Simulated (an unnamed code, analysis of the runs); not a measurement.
# From contact to tunnelling in a linear Ni chain, part 3 of 4

Wanted: the passage from contact to tunnelling in a linear Ni chain.

unnamed code; DFT PBE, plane waves, PAW; relaxation of a chain's period (the session's first sound run).

So far, conductance of the junction (G₀): step 4 (the open system, stretch of the bond -0.2 Å, k-mesh 1×1×5) 2.89.

### 5. Transmission between the leads, stretch of the bond 0.3 Å, k-mesh 1×1×5

Level of this step: DFT PBE, plane waves, PAW; transmission of a junction in a chain (unnamed code).

The bond is now opened by 0.3 Å, the other bonds kept.

The cell differs from the one that the last finished run ended in (c 28.138 → 28.638 Å).

The input, input.yaml:

```yaml
crystal:
  lattice:
    - [7.5, 0.0, 0.0]
    - [0.0, 7.5, 0.0]
    - [0.0, 0.0, 28.6377794009]
  atoms:
    - { symbol: Ni, position: [0.5, 0.5, 0.0], spin: 1.11 }
    - { symbol: Ni, position: [0.5, 0.5, 0.076117256], spin: 1.11 }
    - { symbol: Ni, position: [0.5, 0.5, 0.152234512], spin: 1.11 }
    - { symbol: Ni, position: [0.5, 0.5, 0.228351768], spin: 1.11 }
    - { symbol: Ni, position: [0.5, 0.5, 0.304469024], spin: 1.11 }
    - { symbol: Ni, position: [0.5, 0.5, 0.38058628], spin: 1.11 }
    - { symbol: Ni, position: [0.5, 0.5, 0.467179208], spin: 1.11 }
    - { symbol: Ni, position: [0.5, 0.5, 0.543296464], spin: 1.11 }
    - { symbol: Ni, position: [0.5, 0.5, 0.61941372], spin: 1.11 }
    - { symbol: Ni, position: [0.5, 0.5, 0.695530976], spin: 1.11 }
    - { symbol: Ni, position: [0.5, 0.5, 0.771648232], spin: 1.11 }
    - { symbol: Ni, position: [0.5, 0.5, 0.847765488], spin: 1.11 }
    - { symbol: Ni, position: [0.5, 0.5, 0.923882744], spin: 1.11 }
magnetization:
  spin_polarized: true
kpoints:
  mp_grid: { grid: [1, 1, 5] }
scf:
  occupations: { method: fermi_dirac, width: 0.05 }
hamiltonian:
  xc: pbe
output:
  transmission:
    e_range: [-2, 2]
    de: 0.035
    kmesh: [1, 1]
    reduced_basis: true
    leads: [[12, 0]]
  dos: { projected: true, e_range: [-4, 3] }
  write_potential: true
  write_density: true
  volumetric_format: npy
```

The run is started by

```console
dft run input.yaml --threads 4 --pin off --max-ram 8192MiB --backend cpu --events-out ev --progress --plain --runs-dir out
```

Numbers of over 12 decimals in the logs are rounded to 6 here.

The program printed:

```text
[...]
Crystal: 13 atoms, lattice volume = 1610.875 Å³
Basis set: ecut = 420 eV, 31519 PW (Γ)
Bands: 150, of which v1, the nominal top of the filled ones, is band 117 counted from 1 (116 counted from 0)
Symmetry: 16 space group operations
[...]
k-points: 3 of 5
[...]
Starting moments: Σ|m| = 14.43 μB on 13 of 13 sites
[...]
SCF iter   1: F=—  HF=-75863.831828 eV  |F-HF|=—  |Δ(HF+E_count)|=         —  Δρ=3.04e-2 (↑3.04e-2 ↓1.23e-2)  dr2=2.16e1  dr2_m=2.00e0  M=16.726 μB ∫|m|=16.855 μB  β_m=0.30  ethr=3.10e-3  ⟨swp⟩=7.8  Hψ=3986  notcnv=0  defer=7
[...]
SCF iter  34: F=-75880.293814 eV  HF=-75880.293814 eV  |F-HF|=3.61e-8  |Δ(HF+E_count)|=  5.68e-10  Δρ=1.25e-6 (↑8.63e-8 ↓1.25e-6)  dr2=3.88e-8  dr2_m=5.56e-9  M=14.984 μB ∫|m|=15.522 μB  ethr=1.70e-11  ⟨swp⟩=11.8  Hψ=4154  notcnv=0
SCF 1 converged in 34 iterations: F = -75880.293814 eV  dr2 = 3.88e-8
[...]
transmission: 72 of 432 steps passed
transmission: 108 of 432 steps passed
[...]
transmission: 432 of 432 steps passed
Symmetry: 8 space group operations
[...]
SCF iter   3: F=—  HF=-75880.296731 eV  |F-HF|=—  |Δ(HF+E_count)|=   9.07e-4  Δρ=2.93e-3 (↑2.90e-4 ↓2.93e-3)  dr2=3.02e-1  dr2_m=2.95e-2  M=15.024 μB ∫|m|=15.569 μB  ethr=4.27e-7  ⟨swp⟩=1.0  Hψ=2574  notcnv=0
[...]
SCF converged after 34 iterations
Magnetization: 14.9843 μB (124.4921 up, 109.5079 down)
Absolute magnetization: 15.5247 μB (∫|ρ↑−ρ↓|, with the PAW one-centre terms)
[...]
Per-site moments (μB) at R_I (Å): [(1.105816, 0.899180), (1.103591, 0.899180), (1.101179, 0.899180), (1.108466, 0.899180), (1.123920, 0.899180), (1.109909, 0.899180), (1.109909, 0.899180), (1.123920, 0.899180), (1.108466, 0.899180), (1.101179, 0.899180), (1.103591, 0.899180), (1.105816, 0.899180), (1.107178, 0.899180)]
Free energy (F): -75880.293814 eV
[...]
Internal energy: -75880.004729 eV  (E = F + TS)
E sigma→0 (E₀):  -75880.149271 eV
Entropy (-TS):   -0.289085 eV (-22.237 meV/atom)
Fermi energy:    -2.874479 eV
[...]
--- Band table (eV; the first three rows and the last of 6) ---
  k-point 0 ↑: bands = [... 113 lower, -3.8132, -3.7672, -3.7607, -3.7607, -3.7523, -3.7193, -3.6761, -3.6652, ... 29 higher]
  k-point 1 ↑: bands = [... 113 lower, -3.8057, -3.7993, -3.7698, -3.7514, -3.7357, -3.7202, -3.7202, -3.6688, ... 29 higher]
  k-point 2 ↑: bands = [... 113 lower, -3.8391, -3.7965, -3.7748, -3.7678, -3.7503, -3.6771, -3.6771, -3.6614, ... 29 higher]
  k-point 2 ↓: bands = [... 113 lower, -2.7577, -2.7471, -2.7282, -2.7282, -2.7195, -2.6326, -2.5590, -2.4507, ... 29 higher]
--- Transmission ---
  basis      : 497 plane waves across, 36 finite elements along
  points     : 1, standing for a mesh of 1 x 1
[...]
filled         : 2.2 meV over the level at which it is neutral
    channels       : 1.000000e0 up, 5.000000e0 down
[...]
junction   : crystal 0 to crystal 0, -1.78 to 24.68 Å
    transmission   : 9.961033e-1 up, 4.322871e0 down
[...]
conductance    : 3.6649e14 S/m² at 300 K (3.6681e14 on every other energy)
[...]
resistance     : 5.0522e-5 Ω µm² beyond half of each lead's own
```

Run time: 7.1 min. Hardware: 4 threads of Arm Neoverse N1, shared host; peak memory 5 GiB.

Numbers from this step:

- energy at zero smearing: -75880.1493 eV
- total moment: 14.98 μB
- absolute moment: 15.52 μB
- transmission at the energy nearest the Fermi level, spin up: 0.9961
- transmission at the energy nearest the Fermi level, spin down: 4.323
- step of the lead's Hamiltonian: 2.2 meV
- conductance of the lead as this run defines it: 2.999 G₀
- conductance of the junction: 2.661 G₀

Table of transmission by energy, zero at the Fermi level:

| energy (eV) | spin up | spin down |
| --- | --- | --- |
| -2.000 | 2.06 | 0.880 |
| -1.790 | 2.60 | 1.11 |
| -1.615 | 3.49 | 1.38 |
| -1.405 | 3.91 | 1.61 |
| -1.195 | 4.15 | 1.98 |
| -1.055 | 4.50 | 2.31 |
| -0.985 | 4.26 | 2.42 |
| -0.810 | 2.46 | 2.72 |
| -0.600 | 0.991 | 3.55 |
| -0.390 | 0.995 | 4.14 |
| -0.215 | 0.996 | 4.08 |
| -0.005 | 0.996 | 4.32 |
| 0.065 | 0.996 | 4.50 |
| 0.205 | 0.996 | 3.47 |
| 0.415 | 0.996 | 2.95 |
| 0.590 | 0.997 | 1.70 |
| 0.800 | 0.998 | 0.996 |
| 1.010 | 0.998 | 0.997 |
| 1.185 | 0.999 | 0.997 |
| 1.395 | 0.999 | 0.998 |
| 1.605 | 1.000 | 0.999 |
| 1.815 | 1.000 | 0.999 |

Projected DOS an atom over height of the atomic layer and energy from the Fermi level. Layers: Ni Ni Ni Ni Ni Ni Ni Ni Ni Ni Ni Ni Ni (hydrogen named only where alone); broadened by a Gaussian of 0.15 eV, since few k-points sample the long cell.

Values in states/eV, 22 rows by 13 columns, each cell a mean:
```
0.16 0.17 0.16 0.16 0.17 0.16 0.16 0.17 0.16 0.16 0.17 0.16 0.15
0.15 0.15 0.16 0.15 0.15 0.16 0.16 0.15 0.15 0.16 0.15 0.15 0.16
0.31 0.31 0.32 0.28 0.27 0.26 0.26 0.27 0.28 0.32 0.31 0.31 0.34
0.99 1.03 1.05 0.94 0.85 0.69 0.69 0.85 0.94 1.05 1.03 0.99 1.02
1.68 1.68 1.77 1.84 1.78 1.64 1.64 1.78 1.84 1.77 1.68 1.68 1.65
2.42 2.37 2.23 2.37 2.48 2.92 2.92 2.48 2.37 2.23 2.37 2.42 2.34
3.07 3.20 3.08 3.02 3.02 3.67 3.67 3.02 3.02 3.08 3.20 3.07 3.04
3.47 3.37 3.62 3.42 3.38 3.87 3.87 3.38 3.42 3.62 3.37 3.47 3.59
3.82 3.77 3.81 3.80 3.28 3.80 3.80 3.28 3.80 3.81 3.77 3.82 3.67
4.33 4.51 4.27 4.71 4.16 4.57 4.57 4.16 4.71 4.27 4.51 4.33 4.34
4.59 4.35 4.48 4.59 4.57 5.09 5.09 4.57 4.59 4.48 4.35 4.59 4.51
4.61 4.84 4.87 4.30 5.24 5.00 5.00 5.24 4.30 4.87 4.84 4.61 5.01
4.27 4.11 4.16 4.24 4.52 4.37 4.37 4.52 4.24 4.16 4.11 4.27 4.09
3.07 3.12 3.02 3.30 2.57 2.63 2.63 2.57 3.30 3.02 3.12 3.07 2.96
1.33 1.30 1.22 1.40 0.89 1.44 1.44 0.89 1.40 1.22 1.30 1.33 1.25
0.94 1.03 1.25 0.73 1.13 1.24 1.24 1.13 0.73 1.25 1.03 0.94 1.15
1.34 1.38 1.27 1.12 1.76 1.12 1.12 1.76 1.12 1.27 1.38 1.34 1.30
1.61 1.46 1.46 1.75 1.72 0.84 0.84 1.72 1.75 1.46 1.46 1.61 1.47
0.73 0.75 0.76 0.67 0.77 0.51 0.51 0.77 0.67 0.76 0.75 0.73 0.80
0.41 0.35 0.42 0.44 0.59 0.43 0.43 0.59 0.44 0.42 0.35 0.41 0.56
0.57 0.68 0.58 0.60 0.68 0.40 0.40 0.68 0.60 0.58 0.68 0.57 0.44
0.60 0.53 0.46 0.52 0.53 0.28 0.28 0.53 0.52 0.46 0.53 0.60 0.61
```
Columns: height of the atomic layer (Å) from 0 to 26.5 (not evenly spaced); rows upwards: energy from the Fermi level (eV) from -3.98 to 1.47.

The conductance is 2.66 G₀, with 1 spin-up and 5 spin-down channels open in the lead. The conductance is 0.92 times that of the last run that gave one. The lead's Hamiltonian steps by 2.2 meV, which the program lets pass, though it counts in the error estimate.

### 6. Conductance and thermopower from T(E)

This step: Landauer integrals over the computed T(E), interpolated linearly between its energies (analysis of the runs above).

Conductance and thermopower are moments of T(E) over the thermal window; sliding the window along E stands for a gate that leaves T(E) rigid.

Numbers from this step:

```yaml
conductance_at_300_k_interpolated_from_t_e: 2.660 G₀
thermopower_at_300_k: -2.723 μV/K
lorenz_number_over_l0: 0.9798
spin_polarisation_of_the_transmission: -62.65 %
```

T(E) held rigid; rough near sharp steps of T(E). The conductance at 300 K by shift of the leads' level:

| shift of the leads' level (eV) | conductance at 300 K (G₀) |
| --- | --- |
| -1.65 | 2.45 |
| -1.55 | 2.57 |
| -1.45 | 2.71 |
| -1.40 | 2.76 |
| -1.30 | 2.88 |
| -1.20 | 3.06 |
| -1.10 | 3.32 |
| -1.05 | 3.37 |
| -0.95 | 3.18 |
| -0.85 | 2.74 |
| -0.75 | 2.48 |
| -0.65 | 2.28 |
| -0.60 | 2.28 |
| -0.50 | 2.38 |
| -0.40 | 2.54 |
| -0.30 | 2.54 |
| -0.20 | 2.49 |
| -0.15 | 2.48 |
| -0.05 | 2.59 |
| 0.05 | 2.69 |
| 0.15 | 2.44 |
| 0.20 | 2.27 |
| 0.30 | 2.11 |
| 0.40 | 1.93 |
| 0.50 | 1.67 |
| 0.60 | 1.26 |
| 0.65 | 1.07 |
| 0.75 | 0.998 |
| 0.85 | 0.997 |
| 0.95 | 0.997 |
| 1.05 | 0.998 |
| 1.10 | 0.998 |
| 1.20 | 0.998 |
| 1.30 | 0.998 |
| 1.40 | 0.999 |
| 1.45 | 0.999 |
| 1.55 | 0.999 |
| 1.65 | 0.999 |

T(E) held rigid; rough near sharp steps of T(E). Table of thermopower at 300 K by shift of the leads' level:

shift of the leads' level (eV), thermopower at 300 K (μV/K) and a bar from the least value:
```
     -1.6       -3.6 ###
     -1.4       -2.9 ###
     -1.2       -6.3 
     -1.0        4.2 ##########
     -0.8        7.3 ############
     -0.6       -1.3 #####
     -0.4       -2.4 ####
     -0.2        1.3 #######
      0.0       -2.7 ###
      0.2        7.8 #############
      0.4        8.6 ##############
      0.6       26.4 ##############################
      0.8        0.2 ######
      1.0        0.0 ######
      1.2        0.0 ######
      1.4        0.0 ######
      1.6        0.0 ######
```

The two levels move by half the bias each and T(E) is held rigid. Current from the zero-bias T(E) against bias:

| bias (V) | current from the zero-bias T(E) (μA) |
| --- | --- |
| 0.000 | 0 |
| 0.100 | 20.6 |
| 0.200 | 40.8 |
| 0.300 | 60.4 |
| 0.400 | 79.0 |
| 0.500 | 97.3 |
| 0.600 | 115 |
| 0.700 | 133 |
| 0.800 | 151 |
| 0.900 | 168 |
| 1.000 | 184 |
| 1.100 | 199 |
| 1.200 | 213 |
| 1.300 | 227 |
| 1.400 | 240 |
| 1.500 | 253 |
| 1.600 | 267 |
| 1.700 | 281 |
| 1.800 | 296 |
| 1.900 | 311 |
| 2.000 | 328 |

By hand, Mott's formula: S = −(π²k²T/3e) d ln T/dE, and π²k²T/3e = 7.33 μV/K × eV at 300 K. The computed T is 5.12 at -0.075 eV and 5.50 at +0.065 eV (both spins added), so d ln T/dE ≈ 0.508 per eV and S ≈ -3.72 μV/K, against -2.72 from the integrals.

The thermopower is -2.72 μV/K. The Lorenz ratio is 0.98, where the Wiedemann-Franz law gives 1. Moving the level by up to 0.1 eV either way gives -3.7 to 7.2 μV/K.

### 7. Transmission between the leads, stretch of the bond 0.7 Å, k-mesh 1×1×5

This step: DFT PBE, plane waves, PAW; transmission of a junction in a chain (unnamed code).

The bond is now opened by 0.7 Å, the other bonds kept.

The cell differs from the one that the last finished run ended in (c 28.638 → 29.038 Å).

input.yaml, the sections that differ from step 5:

```yaml
crystal:
  lattice:
    - [7.5, 0.0, 0.0]
    - [0.0, 7.5, 0.0]
    - [0.0, 0.0, 29.0377794009]
  atoms:
    - { symbol: Ni, position: [0.5, 0.5, 0.0], spin: 1.11 }
    - { symbol: Ni, position: [0.5, 0.5, 0.075068729], spin: 1.11 }
    - { symbol: Ni, position: [0.5, 0.5, 0.150137457], spin: 1.11 }
    - { symbol: Ni, position: [0.5, 0.5, 0.225206186], spin: 1.11 }
    - { symbol: Ni, position: [0.5, 0.5, 0.300274915], spin: 1.11 }
    - { symbol: Ni, position: [0.5, 0.5, 0.375343644], spin: 1.11 }
    - { symbol: Ni, position: [0.5, 0.5, 0.474518899], spin: 1.11 }
    - { symbol: Ni, position: [0.5, 0.5, 0.549587628], spin: 1.11 }
    - { symbol: Ni, position: [0.5, 0.5, 0.624656356], spin: 1.11 }
    - { symbol: Ni, position: [0.5, 0.5, 0.699725085], spin: 1.11 }
    - { symbol: Ni, position: [0.5, 0.5, 0.774793814], spin: 1.11 }
    - { symbol: Ni, position: [0.5, 0.5, 0.849862543], spin: 1.11 }
    - { symbol: Ni, position: [0.5, 0.5, 0.924931271], spin: 1.11 }
# magnetization, kpoints, scf, hamiltonian, output: as in step 5
```

The program printed:

```text
[...]
Crystal: 13 atoms, lattice volume = 1633.375 Å³
Basis set: ecut = 420 eV, 31865 PW (Γ)
Bands: 150, of which v1, the nominal top of the filled ones, is band 117 counted from 1 (116 counted from 0)
Symmetry: 16 space group operations
[...]
k-points: 3 of 5
[...]
Starting moments: Σ|m| = 14.43 μB on 13 of 13 sites
[...]
filled         : 2.4 meV over the level at which it is neutral
    channels       : 1.000000e0 up, 5.000000e0 down
[...]
junction   : crystal 0 to crystal 0, -1.78 to 25.08 Å
    transmission   : 9.503032e-1 up, 2.288126e0 down
[...]
conductance    : 2.2691e14 S/m² at 300 K (2.2668e14 on every other energy)
[...]
resistance     : 6.1729e-4 Ω µm² beyond half of each lead's own
[key lines of the parts left out:]
SCF converged after 34 iterations
Magnetization: 15.0564 μB (124.5282 up, 109.4718 down)
Free energy (F): -75879.922153 eV
Fermi energy:    -2.888955 eV
```

Elapsed: 7.6 min, on 4 threads; peak memory 5.1 GiB; 29 min of CPU time.

The conductance is 1.65 G₀, with 1 spin-up and 5 spin-down channels open in the lead. The conductance is 0.62 times that of the last run that gave one. The lead's Hamiltonian steps by 7.8 meV, which the program lets pass, though it counts in the error estimate.

### 8. Transmission, stretch of the bond 1.2 Å, k-mesh 1×1×5

The bond is now opened by 1.2 Å, the other bonds kept.

The cell differs from the one that the last finished run ended in (c 29.038 → 29.538 Å).

input.yaml, the sections that differ from step 7:

```yaml
crystal:
  lattice:
    - [7.5, 0.0, 0.0]
    - [0.0, 7.5, 0.0]
    - [0.0, 0.0, 29.5377794009]
  atoms:
    - { symbol: Ni, position: [0.5, 0.5, 0.0], spin: 1.11 }
    - { symbol: Ni, position: [0.5, 0.5, 0.073798005], spin: 1.11 }
    - { symbol: Ni, position: [0.5, 0.5, 0.14759601], spin: 1.11 }
    - { symbol: Ni, position: [0.5, 0.5, 0.221394014], spin: 1.11 }
    - { symbol: Ni, position: [0.5, 0.5, 0.295192019], spin: 1.11 }
    - { symbol: Ni, position: [0.5, 0.5, 0.368990024], spin: 1.11 }
    - { symbol: Ni, position: [0.5, 0.5, 0.483413967], spin: 1.11 }
    - { symbol: Ni, position: [0.5, 0.5, 0.557211971], spin: 1.11 }
    - { symbol: Ni, position: [0.5, 0.5, 0.631009976], spin: 1.11 }
    - { symbol: Ni, position: [0.5, 0.5, 0.704807981], spin: 1.11 }
    - { symbol: Ni, position: [0.5, 0.5, 0.778605986], spin: 1.11 }
    - { symbol: Ni, position: [0.5, 0.5, 0.85240399], spin: 1.11 }
    - { symbol: Ni, position: [0.5, 0.5, 0.926201995], spin: 1.11 }
# magnetization, kpoints, scf, hamiltonian, output: as in step 7
```

The program printed:

```text
[...]
Crystal: 13 atoms, lattice volume = 1661.500 Å³
Basis set: ecut = 420 eV, 32555 PW (Γ)
Bands: 150, of which v1, the nominal top of the filled ones, is band 117 counted from 1 (116 counted from 0)
Symmetry: 16 space group operations
[...]
k-points: 3 of 5
[...]
Starting moments: Σ|m| = 14.43 μB on 13 of 13 sites
[...]
filled         : 0.6 meV under the level at which it is neutral
    channels       : 1.000000e0 up, 5.000000e0 down
[...]
junction   : crystal 0 to crystal 0, -1.78 to 25.58 Å
    transmission   : 7.647851e-1 up, 9.606238e-1 down
[...]
conductance    : 1.2031e14 S/m² at 300 K (1.1993e14 on every other energy)
[...]
resistance     : 3.2469e-3 Ω µm² beyond half of each lead's own
[key lines of the parts left out:]
SCF converged after 34 iterations
Magnetization: 15.1239 μB (124.5619 up, 109.4381 down)
Free energy (F): -75879.569332 eV
Fermi energy:    -2.906961 eV
```

Run time: 7.6 min. Hardware: 4 threads; peak memory 5.2 GiB.

Table of transmission by energy, zero at the Fermi level:

| energy (eV) | spin up | spin down |
| --- | --- | --- |
| -2.00 | 0.180 | 0.158 |
| -1.90 | 0.221 | 0.172 |
| -1.82 | 0.584 | 0.184 |
| -1.79 | 0.389 | 0.190 |
| -1.75 | 0.844 | 0.196 |
| -1.69 | 0.560 | 0.211 |
| -1.58 | 0.628 | 0.228 |
| -1.48 | 0.653 | 0.249 |
| -1.37 | 0.753 | 0.280 |
| -1.23 | 0.942 | 0.421 |
| -1.12 | 1.04 | 0.497 |
| -1.02 | 0.862 | 0.452 |
| -0.92 | 0.673 | 0.505 |
| -0.81 | 0.654 | 0.571 |
| -0.70 | 0.656 | 0.664 |
| -0.60 | 0.702 | 0.685 |
| -0.49 | 0.737 | 0.735 |
| -0.39 | 0.758 | 0.787 |
| -0.28 | 0.768 | 0.811 |
| -0.18 | 0.770 | 0.858 |
| -0.07 | 0.767 | 0.916 |
| -0.01 | 0.765 | 0.961 |
| 0.07 | 0.762 | 1.14 |
| 0.17 | 0.761 | 0.952 |
| 0.28 | 0.762 | 0.908 |
| 0.38 | 0.766 | 0.917 |
| 0.48 | 0.774 | 0.867 |
| 0.59 | 0.784 | 0.790 |
| 0.69 | 0.796 | 0.784 |
| 0.80 | 0.810 | 0.792 |
| 0.91 | 0.823 | 0.799 |
| 1.01 | 0.837 | 0.806 |
| 1.11 | 0.850 | 0.813 |
| 1.22 | 0.862 | 0.821 |
| 1.36 | 0.878 | 0.835 |
| 1.47 | 0.888 | 0.846 |
| 1.57 | 0.899 | 0.859 |
| 1.68 | 0.908 | 0.873 |
| 1.78 | 0.918 | 0.888 |
| 1.89 | 0.927 | 0.903 |
| 1.99 | 0.937 | 0.918 |

The conductance is 0.873 G₀, with 1 spin-up and 5 spin-down channels open in the lead. The conductance is 0.53 times that of the last run that gave one. The lead's Hamiltonian steps by 24.3 meV, which the program lets pass, though it counts in the error estimate.

### 9. Transmission between the leads, stretch of the bond 1.8 Å, k-mesh 1×1×4

The bond is now opened by 1.8 Å, the other bonds kept.

The cell differs from the one that the last finished run ended in (c 29.538 → 30.138 Å).

The input, input.yaml:

```yaml
crystal:
  lattice:
    - [7.5, 0.0, 0.0]
    - [0.0, 7.5, 0.0]
    - [0.0, 0.0, 30.1377794009]
  atoms:
    - { symbol: Ni, position: [0.5, 0.5, 0.0], spin: 1.11 }
    - { symbol: Ni, position: [0.5, 0.5, 0.072328792], spin: 1.11 }
    - { symbol: Ni, position: [0.5, 0.5, 0.144657584], spin: 1.11 }
    - { symbol: Ni, position: [0.5, 0.5, 0.216986377], spin: 1.11 }
    - { symbol: Ni, position: [0.5, 0.5, 0.289315169], spin: 1.11 }
    - { symbol: Ni, position: [0.5, 0.5, 0.361643961], spin: 1.11 }
    - { symbol: Ni, position: [0.5, 0.5, 0.493698454], spin: 1.11 }
    - { symbol: Ni, position: [0.5, 0.5, 0.566027247], spin: 1.11 }
    - { symbol: Ni, position: [0.5, 0.5, 0.638356039], spin: 1.11 }
    - { symbol: Ni, position: [0.5, 0.5, 0.710684831], spin: 1.11 }
    - { symbol: Ni, position: [0.5, 0.5, 0.783013623], spin: 1.11 }
    - { symbol: Ni, position: [0.5, 0.5, 0.855342416], spin: 1.11 }
    - { symbol: Ni, position: [0.5, 0.5, 0.927671208], spin: 1.11 }
magnetization:
  spin_polarized: true
kpoints:
  mp_grid: { grid: [1, 1, 4] }
scf:
  occupations: { method: fermi_dirac, width: 0.05 }
hamiltonian:
  xc: pbe
output:
  transmission:
    e_range: [-2, 2]
    de: 0.035
    kmesh: [1, 1]
    reduced_basis: true
    leads: [[12, 0]]
  dos: { projected: true, e_range: [-4, 3] }
  write_potential: true
  write_density: true
  volumetric_format: npy
  elf: true
```

The program printed:

```text
[...]
Crystal: 13 atoms, lattice volume = 1695.250 Å³
Basis set: ecut = 420 eV, 33181 PW (Γ)
Bands: 150, of which v1, the nominal top of the filled ones, is band 117 counted from 1 (116 counted from 0)
Symmetry: 16 space group operations
[...]
k-points: 3 of 4
[...]
Starting moments: Σ|m| = 14.43 μB on 13 of 13 sites
[...]
filled         : 5.4 meV under the level at which it is neutral
    channels       : 1.000000e0 up, 5.000000e0 down
[...]
junction   : crystal 0 to crystal 0, -1.78 to 26.18 Å
    transmission   : 4.137272e-1 up, 3.522879e-1 down
[...]
conductance    : 5.3069e13 S/m² at 300 K (5.3015e13 on every other energy)
[...]
resistance     : 1.3322e-2 Ω µm² beyond half of each lead's own
[key lines of the parts left out:]
SCF converged after 44 iterations
Magnetization: 15.2276 μB (124.6138 up, 109.3862 down)
Free energy (F): -75879.347758 eV
Fermi energy:    -2.929334 eV
```

Run time: 29 min. Hardware: 4 threads; peak memory 6 GiB; 1.9 h of CPU time.

Table of transmission by energy, zero at the Fermi level:

| energy (eV) | spin up | spin down |
| --- | --- | --- |
| -2.000 | 0.0322 | 0.0357 |
| -1.895 | 0.0388 | 0.0397 |
| -1.825 | 0.147 | 0.0425 |
| -1.790 | 0.0669 | 0.0439 |
| -1.755 | 0.255 | 0.0455 |
| -1.685 | 0.147 | 0.0488 |
| -1.615 | 0.183 | 0.0518 |
| -1.510 | 0.175 | 0.0568 |
| -1.405 | 0.198 | 0.0640 |
| -1.300 | 0.239 | 0.0767 |
| -1.195 | 0.280 | 0.145 |
| -1.090 | 0.298 | 0.145 |
| -0.985 | 0.268 | 0.143 |
| -0.915 | 0.254 | 0.162 |
| -0.810 | 0.280 | 0.194 |
| -0.705 | 0.307 | 0.224 |
| -0.600 | 0.347 | 0.240 |
| -0.495 | 0.382 | 0.261 |
| -0.390 | 0.406 | 0.282 |
| -0.285 | 0.418 | 0.297 |
| -0.215 | 0.420 | 0.309 |
| -0.110 | 0.418 | 0.327 |
| -0.005 | 0.414 | 0.352 |
| 0.100 | 0.411 | 0.383 |
| 0.205 | 0.411 | 0.401 |
| 0.310 | 0.416 | 0.428 |
| 0.415 | 0.425 | 0.471 |
| 0.485 | 0.434 | 0.456 |
| 0.590 | 0.450 | 0.459 |
| 0.695 | 0.469 | 0.469 |
| 0.800 | 0.490 | 0.480 |
| 0.905 | 0.513 | 0.489 |
| 1.010 | 0.537 | 0.498 |
| 1.115 | 0.560 | 0.509 |
| 1.185 | 0.576 | 0.518 |
| 1.290 | 0.599 | 0.533 |
| 1.395 | 0.622 | 0.551 |
| 1.500 | 0.644 | 0.572 |
| 1.605 | 0.665 | 0.597 |
| 1.710 | 0.687 | 0.625 |
| 1.815 | 0.710 | 0.655 |
| 1.885 | 0.726 | 0.676 |

The conductance is 0.385 G₀, with 1 spin-up and 5 spin-down channels open in the lead. The conductance is 0.44 times that of the last run that gave one. The lead's Hamiltonian steps by 39.1 meV, which the program calls too much for a lead.

(Continued in part 4 of 4.)

[Logs are printed without paths, hosts, clocks, repeated set-up lines and the standing remarks that a program may print on its own settings, such as how far it seeks lower states.]

[Hosts, paths, dates, database ids (printed as entryN), source tags and the programs' standing remarks are cut or masked in the printed files.]
